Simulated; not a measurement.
# Pd/BeO/Pd: predicting the conductance of a thicker barrier

Set-up. Plane waves with PAW datasets, PBE. Interfaces are relaxed in a short slab (with D3(BJ) where the barrier is layered), set between ideal electrode layers that go on as semi-infinite leads, and the zero-bias conductance G at 300 K comes from T(E) on a typed mesh. The error is the largest of the program's estimates from energy step, mesh, the leads' potential steps and neutrality; its separate bound for narrow resonances between the energies solved isn't counted and can be far larger. The lower electrode is Pd (fcc 111), the upper Pd (fcc 111) and the barrier BeO (wurtzite 0001), on a net of side 2.748 Å; d is the distance between the electrodes' last planes.

The runs shown:

```
planes in the barrier  d (Å)  G (S/m²)  error (%)  lead step (meV)
                    4   7.22   7.53e13          7                8
                    8  11.61   1.56e12          7                8
```

Task: A further run has 12 planes, d = 16.00 Å. Fit G ∝ exp(−βd) to the rows shown and predict its conductance.

A: Through two points, β = ln(7.53e13 / 1.56e12) / (11.61 − 7.22) = 3.88 / 4.39 = 0.884 Å⁻¹. From the last point shown, G = 1.56e12 × exp(−0.884 × 4.39) = 3.21e10 S/m².

**The withheld run.** The run gave 3.51e10 S/m², with an error estimate of 7 % and a lead step of 8 meV. The prediction is 0.914 times that, a miss under 10 %.

Caveats: The interfaces are ideal, one cell wide, strained to a common net and relaxed from one registry with their symmetry kept. PBE's gaps are too small, so true decay constants are likely larger where the Fermi level lies deep in a gap. No spin-orbit coupling, phonons, disorder or image charges enter. The rows shown are chosen by tests on error estimates (under 100 to 120 %), lead steps (under 150 meV, though the program warns over 25), intact interfaces and, for fits, a steady trend in the rows shown; the data set holds 414 series of this kind, and not all pass.

Wall times in the study that this comes from, which may hold more runs than are used here (PBE, cutoff 420 eV), all on 4 threads of Arm Neoverse V2, shared host:

| run | formula | atoms | k-mesh | wall time |
| --- | --- | --- | --- | --- |
| cell relaxation | Pd | 3 | 18×18×5 | 7.2 s |
| relaxation of atoms | BePd2O | 16 | 12×12×1 | 98 s |
| SCF and transmission | BePd8O | 20 | 12×12×1 | 2.7 min |
| SCF and transmission | BePd4O | 24 | 12×12×1 | 3.4 min |
| SCF and transmission | Be3Pd8O3 | 28 | 12×12×1 | 5.6 min |

[Logs are printed without paths, hosts, clocks, repeated set-up lines and the standing remarks that a program may print on its own settings, such as how far it seeks lower states.]
